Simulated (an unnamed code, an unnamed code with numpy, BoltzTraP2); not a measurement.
# Strain and the band edges of KLiI2 (invented, alpha-NaFeO2 type), part 2 of 2

Wanted: volume and shear deformation potentials of KLiI2 (invented, alpha-NaFeO2 type), with elastic constants from the same runs. The cell was relaxed beforehand at this level; its volume lies 2.8 % over that of the starting entry.

unnamed code; DFT PBE, scalar-relativistic, plane waves, PAW.

So far. Step 5 (Strained cell: uniform, -0.5 %): The pressure is 0.22 GPa.

**8. Strained cell: along z, +0.5 %**

A stretch along z gives the potentials and stresses for that axis.

The cell differs from the one that the last finished run ended in (a 8.285 → 8.325 Å, b 8.285 → 8.325 Å, c 8.288 → 8.325 Å).

input.yaml reads:

```yaml
crystal:
  lattice:
    - [2.2998741028, 1.3278329324, 7.8899604344]
    - [-2.2998741028, 1.3278329324, 7.8899604344]
    - [0.0, -2.6556658647, 7.8899604344]
  atoms:
    - { symbol: Li, position: [1.0, 0.0, 0.0] }
    - { symbol: K, position: [0.5, 0.5, 0.5] }
    - { symbol: I, position: [0.2639019645, 0.2639019645, 0.2639019645] }
    - { symbol: I, position: [0.7360980355, 0.7360980355, 0.7360980355] }
kpoints:
  mp_grid: { grid: [6, 6, 6] }
hamiltonian:
  xc: pbe
scf:
  occupations: { method: gaussian, width: 0.01 }
  n_extra_bands: 7
output:
  forces: true
  stress: true
  eigenvalues: true
  eigenstates:
    kpoints:
      - [0.0, 0.0, 0.0]
      - [-0.026284043, -0.077103916, -0.077103916]
      - [-0.077103916, -0.026284043, -0.077103916]
      - [-0.077103916, -0.077103916, -0.026284043]
  write_potential: true
  volumetric_format: npy
relax:
  adjacent_minimum: "off"
  f_tol: 0.002
  max_steps: 30
```

The run is started by

```
$ dft run input.yaml --threads 2 --pin off --max-ram 5120MiB --backend cpu --events-out ev --progress --plain --runs-dir out
```

Numbers of over 12 decimals in the logs are rounded to 6 here.

Output:

```text
[...]
Crystal: 4 atoms, lattice volume = 144.568 Å³
Basis set: ecut = 420 eV, 2829 PW (Γ), FFT grids on a1−a2, a2, −a2+a3, exchange–correlation on 64×120×64 points (8 copies of the dense FFT grid, shifted against one another)
Bands: 30, of which v1, the nominal top of the filled ones, is band 23 counted from 1 (22 counted from 0)
Symmetry: 12 space group operations
[...]
--- Relaxed structure (2 steps of the walk, 2 accepted, 0 SCFs on fresh bases) ---
  F+E_penalty+E_count = -16773.54821304 eV   max|allowed force component| = 1.566e-4 eV/Å
  atoms:
    - { symbol: Li, position: [1.0, 5.551115123125783e-17, -5.551115123125783e-17] }
    - { symbol: K, position: [0.5, 0.5, 0.500000] }
    - { symbol: I, position: [0.2639019645, 0.2639019645, 0.2639019645] }
    - { symbol: I, position: [0.736098, 0.736098, 0.7360980355] }
[key lines of the parts left out:]
SCF converged after 2 iterations
Free energy (F): -16773.548213 eV
Fermi energy:    4.805826 eV
P = ⅓ Tr σ = -0.0851 GPa (-0.851 kbar)
```

The job ended after 7.1 s (2 threads of Arm Neoverse V2, shared host; peak memory 0.46 GiB; 14 s of CPU time).

From the run's Fermi level; bands 1 to 23 are filled. Levels at the listed points:

| k1 | k2 | k3 | band 21 (eV) | band 22 (eV) | band 23 (eV) | band 24 (eV) | band 25 (eV) | band 26 (eV) |
| --- | --- | --- | --- | --- | --- | --- | --- | --- |
| 0 | 0 | 0 | -1.937 | -1.886 | -1.886 | 1.886 | 3.048 | 4.263 |
| -0.0263 | -0.0771 | -0.0771 | -1.977 | -1.932 | -1.886 | 1.987 | 3.113 | 4.286 |
| -0.0771 | -0.0263 | -0.0771 | -1.977 | -1.932 | -1.886 | 1.987 | 3.113 | 4.286 |
| -0.0771 | -0.0771 | -0.0263 | -1.977 | -1.932 | -1.886 | 1.987 | 3.113 | 4.286 |

**9. Strained cell: along z, -0.5 %**

The opposite sign, so that central differences cancel the even orders.

The cell differs from the one that the last finished run ended in (a 8.325 → 8.251 Å, b 8.325 → 8.251 Å, c 8.325 → 8.251 Å, α 32.1 → 32.4°, β 32.1 → 32.4°, γ 32.1 → 32.4°).

Edit input.yaml of step 8 so:

```diff
@@ -2,5 +2,5 @@
   lattice:
-    - [2.2998741028, 1.3278329324, 7.8899604344]
-    - [-2.2998741028, 1.3278329324, 7.8899604344]
-    - [0.0, -2.6556658647, 7.8899604344]
+    - [2.2998741028, 1.3278329324, 7.8114533654]
+    - [-2.2998741028, 1.3278329324, 7.8114533654]
+    - [0.0, -2.6556658647, 7.8114533654]
   atoms:
```

Output:

```text
[...]
Crystal: 4 atoms, lattice volume = 143.130 Å³
Basis set: ecut = 420 eV, 2811 PW (Γ), FFT grids on a1−a2, a2, −a2+a3, exchange–correlation on 64×120×64 points (8 copies of the dense FFT grid, shifted against one another)
Bands: 30, of which v1, the nominal top of the filled ones, is band 23 counted from 1 (22 counted from 0)
Symmetry: 12 space group operations
[...]
--- Relaxed structure (2 steps of the walk, 2 accepted, 0 SCFs on fresh bases) ---
  F+E_penalty+E_count = -16773.54824738 eV   max|allowed force component| = 6.546e-4 eV/Å
  atoms:
    - { symbol: Li, position: [1.000000, 0.0, 0.0] }
    - { symbol: K, position: [0.500000, 0.500000, 0.500000] }
    - { symbol: I, position: [0.2639019645, 0.2639019645, 0.2639019645] }
    - { symbol: I, position: [0.7360980355, 0.7360980355, 0.736098] }
[key lines of the parts left out:]
SCF converged after 2 iterations
Free energy (F): -16773.548247 eV
Fermi energy:    4.901204 eV
P = ⅓ Tr σ = 0.0769 GPa (0.769 kbar)
```

Wall time 7.1 s (2 threads); peak memory 0.46 GiB; 14 s of CPU time.

From the run's Fermi level; bands 1 to 23 are filled. Levels at the listed points:

| k1 | k2 | k3 | band 21 (eV) | band 22 (eV) | band 23 (eV) | band 24 (eV) | band 25 (eV) | band 26 (eV) |
| --- | --- | --- | --- | --- | --- | --- | --- | --- |
| 0 | 0 | 0 | -1.923 | -1.912 | -1.912 | 1.912 | 3.019 | 4.298 |
| -0.0263 | -0.0771 | -0.0771 | -1.988 | -1.935 | -1.911 | 2.014 | 3.083 | 4.319 |
| -0.0771 | -0.0263 | -0.0771 | -1.988 | -1.935 | -1.911 | 2.014 | 3.083 | 4.319 |
| -0.0771 | -0.0771 | -0.0263 | -1.988 | -1.935 | -1.911 | 2.014 | 3.083 | 4.319 |

**10. Deformation potentials**

Levels of different cells share no zero. Differences between bands need none; single edges are taken against a deep semicore band.

This step: DFT PBE, scalar-relativistic, plane waves, PAW (unnamed code with numpy post-processing).

This step gave:

- modulus for uniform scaling (Voigt): 14.5 GPa
- conduction volume potential: -0.207 eV, from the deepest semicore band
- valence volume potential: 2.332 eV, from the deepest semicore band
- longitudinal constants: 18.7, 18.7, 28.7 GPa, along x, y and z of the run's Cartesian frame, ions relaxed
- bulk modulus: 14.2 GPa
- volume deformation potential of the gap: -2.538 eV, dE_gap/dlnV

Central differences at +-0.005; hydro per unit volume strain; mean over a degenerate set; potential at the nuclei: smooth potential under a Gaussian of 0.2 Å, mean over atoms; neither reference gives absolute potentials; axial rows are left out, since a level close to the edge can cross it under strain. Deformation, by row:

| strain | band | point | kx (Å⁻¹) | ky (Å⁻¹) | kz (Å⁻¹) | dE/d(strain), from the electrostatic potential at the nuclei (eV) | the same from the deepest semicore band (eV) | lowest branch less the mean (eV) | highest branch less the mean (eV) |
| --- | --- | --- | --- | --- | --- | --- | --- | --- | --- |
| hydro | conduction | Γ | 0 | 0 | 0 | - | -0.207 | - | - |
| hydro | valence | (0.03,0.08,0.08) | 0.069 | 0.04 | -0.048 | - | 2.332 | - | - |

One per cent more volume, by uniform scaling, moves the gap of 3.80 eV by -25 meV.

**11. Outcome**

- modulus for uniform scaling (Voigt): 14.5 GPa
- conduction volume potential: -0.207 eV, from the deepest semicore band
- valence volume potential: 2.332 eV, from the deepest semicore band
- longitudinal constants: 18.7, 18.7, 28.7 GPa, along x, y and z of the run's Cartesian frame, ions relaxed
- bulk modulus: 14.2 GPa
- volume deformation potential of the gap: -2.538 eV, dE_gap/dlnV

The gap changes by -2.54 eV per unit of uniform volume strain; no pressure coefficient is given, since the simple scheme used here fails for monoclinic and triclinic cells, for very soft cells and where levels near the edge can cross. Uniform shrinking of the cell opens the gap. Differences between bands need no reference. Shifts of a single edge depend on the reference, and the one used here is not absolute. Spin–orbit coupling is left out, which can shift and split bands of the heavier elements. The structure was built on a prototype and is not known to exist; its stability against other structures was not tested.

[Launcher and loader lines and one remark on files are left out of these logs.]

[Logs are printed without paths, hosts, clocks, repeated set-up lines and the standing remarks that a program may print on its own settings, such as how far it seeks lower states.]

[Hosts, paths, dates, database ids (printed as entryN), source tags and the programs' standing remarks are cut or masked in the printed files.]
